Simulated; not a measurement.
# Stack of 2H-MoSe2 under Hf2CO2 MXene, upper layer turned by 180° in a perpendicular field

Aim: how the stack of 2H-MoSe2 under Hf2CO2 MXene, upper layer turned by 180° screens a field along its normal, and what the field does to its bands. A positive field points along +c.

Calculated with an electronic-structure code; plane-wave DFT, PBE-D3(BJ), built-in PAW.

Report form: the programs' logs are mostly left out.

### 1. Starting point

The cell holds 8 atoms: 2 Se, 1 Mo, 2 O, 2 Hf and 1 C. Its edges and angles: a = 3.304 Å, b = 3.304 Å, c = 53.984 Å, α = 90.0°, β = 90.0°, γ = 120.0°. Regions: layer 1: 2H-MoSe2, 3 atoms (2 Se and 1 Mo); layer 2: Hf2CO2 MXene, 5 atoms (2 O, 2 Hf and 1 C). Vacuum lies along c.

### 2. Relaxing the slab

The starting cell is a guess, so the in-plane lattice and the atoms are relaxed first, with the slab cut off from its images along the normal.

input.yaml reads:

```yaml
crystal:
  lattice:
    - [3.3045, 0.0, 0.0]
    - [-1.65225, 2.8617809468, 0.0]
    - [0.0, 0.0, 53.9840104669]
  atoms:
    - { symbol: Se, position: [0.3333333333, 0.6666666667, 0.3936350748] }
    - { symbol: Mo, position: [0.0, 0.0, 0.4263397928] }
    - { symbol: Se, position: [0.3333333333, 0.6666666667, 0.4590445107] }
    - { symbol: O, position: [0.0, 0.0, 0.5146165213] }
    - { symbol: Hf, position: [0.6666666667, 0.3333333333, 0.5364511648] }
    - { symbol: C, position: [0.3333333333, 0.6666666667, 0.5604907232] }
    - { symbol: Hf, position: [0.0, 0.0, 0.5845302817] }
    - { symbol: O, position: [0.6666666667, 0.3333333333, 0.6063649252] }
  periodic: [true, true, false]
kpoints:
  mp_grid: { grid: [12, 12, 1] }
hamiltonian:
  xc: pbe
  dispersion: d3bj
scf:
  occupations: { method: fermi_dirac, width: 0.05 }
  convergence: { dr2_threshold: 1.0e-09 }
relax:
  f_tol: 0.004
  max_steps: 90
  cell: {}
output:
  write_potential: true
  write_density: true
  volumetric_format: npy
```

Launch:

```bash
$ dft run input.yaml --threads 4 --pin off --max-ram 6144MiB --backend cpu --events-out ev --progress --plain --runs-dir out
```

Wall time 11 min (4 threads of Arm Neoverse N1, shared host); peak memory 1.5 GiB; 39 min of CPU time.

The steps of the relaxation:

```tsv
step	energy less that of the first step (eV)	largest force component (eV/Å)	volume (Å³)
1	0.0000	4.4070	510.51
2	-0.6389	3.5341	498.43
3	-1.0859	0.3587	506.71
4	-1.0738	0.5104	492.17
5	-1.1179	0.0603	499.41
6	-1.1182	0.0481	499.25
7	-1.1190	0.0160	499.03
8	-1.1192	0.0046	498.84
9	-1.1192	0.0013	498.87
10*	-1.1147	0.0018	498.87
11	-1.1148	0.0018	498.70
12*	-1.1148	0.0018	498.70
```

Relaxation steps marked * repeat the geometry before them on a plane-wave basis chosen anew for their cell, so energy and pressure can jump there. Relaxation step 4 was tried and not accepted.

The run keeps the 6 symmetry operations that it works with, so distortions that break them were not tested.

```tsv
cell as run	before	after	change
a (Å)	3.304	3.266	-1.2 %
b (Å)	3.304	3.266	-1.2 %
```

The atoms that moved most (Å, along periodic axes as changes of fractional coordinates times the final cell, across vacuum about the mean position):

```tsv
atom	dx	dy	dz	length
Se1	0.000	0.000	0.311	0.311
O8	0.000	0.000	-0.302	0.302
Mo2	0.000	0.000	0.226	0.226
Hf5	0.000	0.000	-0.213	0.213
Se3	0.000	0.000	0.138	0.138
C6	0.000	0.000	-0.136	0.136
Hf7	0.000	0.000	-0.060	0.060
O4	0.000	0.000	0.037	0.037
```

The lattice constant a goes from 3.304 to 3.266 Å.

### 3. Atoms held, field 0, start network

A sawtooth potential applies the field, turning back in the middle of the vacuum. With the dipole correction the typed value is the field outside the slab. The induced dipole is small, so the SCF threshold is tight.

The cell differs from the one that the last finished run ended in (c 53.984 → 28.870 Å).

input.yaml reads:

```yaml
crystal:
  lattice:
    - [3.2660560132, 0.0, 0.0]
    - [-1.6330280066, 2.8284874776, 0.0]
    - [0.0, 0.0, 28.8702513713]
  atoms:
    - { symbol: Se, position: [0.3333333333, 0.6666666667, 0.3117395787] }
    - { symbol: Mo, position: [0.0, 0.0, 0.3699361454] }
    - { symbol: Se, position: [0.3333333333, 0.6666666667, 0.4280472245] }
    - { symbol: O, position: [0.0, 0.0, 0.5284482196] }
    - { symbol: Hf, position: [0.6666666667, 0.3333333333, 0.5606248127] }
    - { symbol: C, position: [0.3333333333, 0.6666666667, 0.6082313444] }
    - { symbol: Hf, position: [0.0, 0.0, 0.6558368651] }
    - { symbol: O, position: [0.6666666667, 0.3333333333, 0.6882604213] }
kpoints:
  mp_grid: { grid: [18, 18, 1] }
  band_path:
    path: [[0, 0, 0], [0.5, 0, 0], [0.33333333, 0.33333333, 0], [0, 0, 0]]
    npoints: 16
hamiltonian:
  xc: pbe
  dispersion: d3bj
scf:
  occupations: { method: fermi_dirac, width: 0.02585 }
  convergence: { dr2_threshold: 1.0e-10 }
efield:
  axis: 3
  dipole_correction: true
  ramp_position: 0.97
  ramp_width: 0.06
  amplitude: 0
output:
  dos: { projected: true, e_range: [-6, 5] }
  write_potential: true
  write_density: true
  volumetric_format: npy
  elf: true
```

Wall time 87 s (4 threads); peak memory 1.2 GiB; 5.2 min of CPU time.

This step gave:

| Quantity | Value |
| --- | --- |
| dipole along the normal | 0.002186 e·Å |
| gap along the path | 0.8365 eV |
| smallest direct gap along the path | 1.382 eV |
| step between the vacuum levels | -0.04278 eV |
| ionisation energy, upper face | 5.221 eV |
| electron affinity, upper face | 4.385 eV |
| ionisation energy, lower face | 5.264 eV |
| gap, the smaller of path and mesh | 0.8365 eV |

Running mean over a fixed 2.7 Å (it still follows the layers) of the planar mean; the ramp of the sawtooth is left out. Table of electron's electrostatic potential energy less the Fermi level by z:

z (Å), electron's electrostatic potential energy less the Fermi level (eV) and a bar from the least value:
```
      3.5        4.9 ##############################
      4.0        4.9 ##############################
      4.5        4.9 ##############################
      5.0        4.9 ##############################
      5.5        4.8 ##############################
      6.0        4.8 ##############################
      6.5        4.6 ##############################
      7.0        3.8 ############################
      7.5        2.2 #########################
      8.0        0.3 #####################
      8.5       -1.6 #################
      9.0       -4.3 ############
      9.5       -7.8 #####
     10.0       -9.6 #
     10.5       -9.8 #
     11.0       -9.8 #
     11.5       -9.4 #
     12.0       -6.9 ######
     12.5       -3.4 #############
     13.0       -1.2 ##################
     13.5        0.1 ####################
     14.0       -0.2 ####################
     14.5       -2.0 ################
     15.0       -4.8 ###########
     15.5       -7.4 #####
     16.0       -9.2 ##
     16.5      -10.1 
     17.0       -9.4 #
     17.5       -9.1 ##
     18.0       -9.3 ##
     18.5      -10.0 
     19.0       -9.6 #
     19.5       -7.9 ####
     20.0       -5.3 ##########
     20.5       -2.1 ################
     21.0        1.2 #######################
     21.5        3.7 ############################
     22.0        4.6 ##############################
     22.5        4.8 ##############################
     23.0        4.8 ##############################
     23.5        4.8 ##############################
     24.0        4.8 ##############################
     24.5        4.8 ##############################
     25.0        4.8 ##############################
     25.5        4.8 ##############################
```

The density of states has structure finer than the step of the table below, so its rows give means over 0.25 eV, whole bins alone (the curve runs from -6 to 2.41 eV). Peaks (eV: height): -5.340: 12.2, -5.280: 11.5, -4.920: 21.3, -4.840: 11.9, -4.590: 14.4, -4.430: 12.4, 1.610: 12.2.

The density of states by energy, zero at the Fermi level of the run, which the smearing sets inside the gap; means over each step:

```tsv
energy (eV)	density of states (states/eV a cell)
-5.75	7.00
-5.50	6.78
-5.25	8.94
-5.00	10.7
-4.75	6.32
-4.50	9.05
-4.25	6.75
-4.00	2.98
-3.75	1.41
-3.50	4.97
-3.25	5.67
-3.00	4.88
-2.75	3.64
-2.50	5.28
-2.25	6.30
-2.00	7.16
-1.75	5.99
-1.50	3.60
-1.25	3.81
-1.00	3.55
-0.75	2.74
-0.50	0.673
-0.25	0
0.00	0
0.25	0
0.50	0.630
0.75	1.08
1.00	1.44
1.25	3.79
1.50	6.72
1.75	4.23
2.00	6.38
2.25	4.35
```

Projected DOS per atom over height of the atomic layer and energy from the Fermi level. Layers: Se Mo Se O Hf C Hf O from below.

Ten even steps from '_' (0.00 states/eV) to '@' (2.94 states/eV), each cell a mean:
```
::**::__..__..__
::@@::__..__..__
::@@..__::__::__
__..____..__..__
________..__..__
________________
________________
__..____________
..++..__________
::++::__________
::::::..__--____
------....**....
------....==....
..::..__..--..__
::--::....--....
------____::____
::::::__________
==--====______++
..____##....::%%
::::..@@--..--%%
------==..__::++
....::++::__::==
```
Columns: height of the atomic layer (Å) from 9 to 19.9 (not evenly spaced); rows upwards: energy from the Fermi level (eV) from -5.96 to 2.41.

Electronic bands along the path, in eV, zero at the Fermi level of the run, which the smearing sets inside the gap:

```tsv
point	band 54	band 55	band 56	band 57	band 58	band 59	band 60	band 61
Γ	-1.48	-0.72	-0.56	-0.56	1.69	1.69	2.06	2.55
halfway	-1.72	-1.71	-1.61	-1.27	0.93	1.41	1.91	2.20
M	-2.03	-1.72	-1.16	-0.98	0.43	1.61	1.98	2.98
halfway	-2.64	-2.41	-2.28	-0.65	1.33	1.54	2.27	2.58
K	-2.99	-2.95	-2.63	-0.41	1.20	2.01	2.03	2.74
halfway	-2.12	-1.80	-1.45	-1.14	1.17	1.42	1.86	1.95
Γ	-1.48	-0.72	-0.56	-0.56	1.69	1.69	2.06	2.55
```

ELF in the ca plane at fractional y = 1.000, with atoms of Mo and O and Hf within 0.2 Å of it. It is the smooth field of the valence electrons, not physical close to the nuclei.

Ten even steps from '0' (0.00) to '9' (0.84), each cell a mean:
```
22268786322100169879721212799961000000000000
55435763355420038986311442367521110000000000
77642223678763003431112576311235421000000000
88763335788885100001322688621477641000000000
88753235788874001111222687511357631000000000
77533433577641015763112564234222310000000000
34347885333210059998511221599841000000000000
12268477322000179758731112799971000000000000
```
Columns run along c (16.0 Å, from fractional 0.31 to 0.86 of the cell), rows up along a (3.3 Å). Atoms in or near the plane, at fractional coordinates: Mo at (0.37, 0.00), O at (0.53, 0.00), Hf at (0.66, 0.00).

Valence density in the ca plane at fractional y = 1.000, with atoms of Mo and O and Hf within 0.2 Å of it. It is the smooth field of the valence electrons, not physical close to the nuclei.

Ten steps, logarithmic in the rise over the least value, from '0' (0 e/Å³) to '9' (30 e/Å³), each cell a mean:
```
00001135664210000013564210002589741000000000
00011123443111000001332111111356420000000000
00111111111111100000111111111112111000000000
00122211111122110000001222221111111000000000
00112111111122110000011221111111111000000000
00111112322111100001122111111233211000000000
00001125554211000002453210011477630000000000
00000136665210000013665210002699841000000000
```
Columns run along c (16.0 Å, from fractional 0.27 to 0.82 of the cell), rows up along a (3.3 Å). Atoms in or near the plane, at fractional coordinates: Mo at (0.37, 0.00), O at (0.53, 0.00), Hf at (0.66, 0.00).

Electrostatic potential energy in the ca plane at fractional y = 1.000, with atoms of Mo and O and Hf within 0.2 Å of it. With pseudopotentials it is smooth inside the atoms' cores, unlike the true potential.

Ten even steps from '0' (-47 eV) to '9' (9 eV), each cell a mean:
```
99730002799999997214899987312147899999999999
99863126899999999767888998633468999999999999
88888778888899999987778898877789999999999999
77899999877899999986667889988899999999999999
77888888877899999987667889888889999999999999
88886567888999999988778998765678999999999999
99851004799999998446889987421258999999999999
99720001799999996103899986222137899999999999
```
Columns run along c (16.0 Å, from fractional 0.31 to 0.86 of the cell; values clipped at the 3rd and 97th percentile), rows up along a (3.3 Å). Atoms in or near the plane, at fractional coordinates: Mo at (0.37, 0.00), O at (0.53, 0.00), Hf at (0.66, 0.00).

The gap is 0.84 eV, with the valence edge 5.22 eV and the conduction edge 4.38 eV under the upper vacuum level. Spin-orbit coupling, left out in this run, matters for the bands of elements this heavy.

### 4. Atoms held, field 0.1 V/Å

Edit input.yaml of step 3 so:

```diff
@@ -28,7 +28,6 @@
   dipole_correction: true
-  ramp_position: 0.97
-  ramp_width: 0.06
-  amplitude: 0
+  ramp_position: 0.9485
+  ramp_width: 0.0896
+  amplitude: 0.1
 output:
-  dos: { projected: true, e_range: [-6, 5] }
   write_potential: true
@@ -36,2 +35 @@
   volumetric_format: npy
-  elf: true
```

It took 1.9 min on 4 threads; peak memory 1.2 GiB.

The dipole is 0.0590 e·Å, 0.0568 e·Å from its value without field, and the gap 0.969 eV.

### 5. Single point, field -0.1 V/Å

Edit input.yaml of step 4 so:

```diff
@@ -30,3 +30,3 @@
   ramp_width: 0.0896
-  amplitude: 0.1
+  amplitude: -0.1
 output:
```

Wall time 1.9 min (4 threads); peak memory 1.2 GiB.

The dipole is -0.0546 e·Å, -0.0568 e·Å from its value without field, and the gap 0.704 eV.

### 6. Response, atoms held

This step: plane-wave DFT, PBE-D3(BJ), built-in PAW; response to a field along the normal, atoms held.

The dipoles give the slope, and the difference of two potentials shows where the field is screened.

This step gave:

```
equivalent conductor thickness p/(ε₀AE) : 11.12 Å
distance between the outer atoms        : 10.87 Å
```

Table of dipole of the cell by applied field:

```tsv
applied field (V/Å)	dipole of the cell (e·Å)
-0.1000	-0.0546
0.0000	0.00219
0.1000	0.0590
```

Local field over the applied field, running mean. From the potentials at -0.1 and 0.1 V/Å; running mean over 2.8 Å. The local field over applied field by z:

z (Å), local field over applied field and a bar:
```
      4.5      0.998 ##############################
      5.0      0.994 ##############################
      5.5      0.982 #############################
      6.0      0.952 #############################
      6.5      0.885 ##########################
      7.0      0.764 #######################
      7.5      0.613 ##################
      8.0      0.450 #############
      8.5      0.290 ########
      9.0      0.161 ####
      9.5      0.081 ##
     10.0      0.047 
     10.5      0.032 
     11.0      0.035 
     11.5      0.053 #
     12.0      0.094 ##
     12.5      0.175 ####
     13.0      0.272 #######
     13.5      0.345 ##########
     14.0      0.379 ###########
     14.5      0.372 ###########
     15.0      0.324 #########
     15.5      0.240 ######
     16.0      0.153 ####
     16.5      0.097 ##
     17.0      0.071 #
     17.5      0.069 #
     18.0      0.070 #
     18.5      0.090 ##
     19.0      0.144 ###
     19.5      0.243 #######
     20.0      0.377 ###########
     20.5      0.527 ###############
     21.0      0.681 ####################
     21.5      0.816 ########################
     22.0      0.918 ###########################
     22.5      0.971 #############################
     23.0      0.991 ##############################
     23.5      0.997 ##############################
     24.0      0.999 ##############################
     24.5      1.000 ##############################
```

Electrons, planar mean, per unit field. The induced electron density by z:

```tsv
z (Å)	induced electron density (e/Å³ per V/Å)
4.5	7.6e-6
5.0	2.3e-5
5.5	6.8e-5
6.0	1.9e-4
6.5	5.1e-4
7.0	0.00127
7.5	0.00267
8.0	0.00350
8.5	0.00154
9.0	8.3e-4
9.5	4.5e-4
10.0	-5.9e-4
10.5	-1.0e-4
11.0	2.6e-4
11.5	3.8e-4
12.0	-5.7e-4
12.5	-9.1e-4
13.0	-0.00211
13.5	-0.00255
14.0	-2.8e-4
14.5	0.00220
15.0	0.00145
15.5	0.00160
16.0	-1.0e-5
16.5	1.9e-4
17.0	6.0e-4
17.5	-1.7e-5
18.0	-4.3e-4
18.5	-4.1e-4
19.0	7.6e-5
19.5	-0.00122
20.0	-0.00146
20.5	-0.00353
21.0	-0.00231
21.5	-9.2e-4
22.0	-3.2e-4
22.5	-9.8e-5
23.0	-2.9e-5
23.5	-8.1e-6
24.0	-2.2e-6
24.5	-6.4e-7
```

The smaller of the gaps on the path and on the k-mesh, counted as 0 under 0.03 eV. The gap by applied field:

```tsv
applied field (V/Å)	gap (eV)
-0.1000	0.704
0.0000	0.837
0.1000	0.969
```

By hand: between -0.1 and 0.1 V/Å the dipole changes by 0.1136 e·Å, a slope of 0.5679 e·Å²/V. A perfect conductor of thickness t has p = ε₀AEt, so t = 180.95 × 0.5679 / 9.238 = 11.12 Å (e/ε₀ = 180.95 V·Å, A in Å²).

The induced dipole is that of a conductor 11.12 Å thick.

### 7. Outcome

```yaml
gap_without_field: 0.837 eV
ionisation_energy_upper_face: 5.22 eV
electron_affinity_upper_face: 4.38 eV
step_between_the_vacuum_levels: -0.0428 eV
equivalent_conductor_thickness_atoms_held: 11.1 Å
```

**Reading.** The induced dipole equals that of a perfect conductor 11.12 Å thick, while the outer atoms lie 10.87 Å apart; an out-of-plane ε follows only once a thickness t is chosen, by 1 − 1/ε = 11.12 Å / t. The two faces differ: the vacuum level above lies 0.04 eV lower than the one below. The gap goes from 0.84 eV to 0.70 eV at -0.1 V/Å. With the field reversed the gap is 0.97 eV at 0.1 V/Å. Semilocal functionals give gaps that are too small, and excitons are not included. Spin-orbit coupling is left out, which matters for the bands of elements this heavy. The MXene's terminations sit over the metal atoms of its far layer; the site over carbon or nitrogen, which some compounds prefer, was not run.

[Logs are printed without paths, hosts, clocks, repeated set-up lines and the standing remarks that a program may print on its own settings, such as how far it seeks lower states.]

[Hosts, paths, dates, database ids (printed as entryN), source tags and the programs' standing remarks are cut or masked in the printed files.]

[Maps of the electrostatic potential energy from the program leave out the sawtooth potential of an applied field or a dipole correction, so their vacuum need not be flat; planar profiles and work functions include it.]
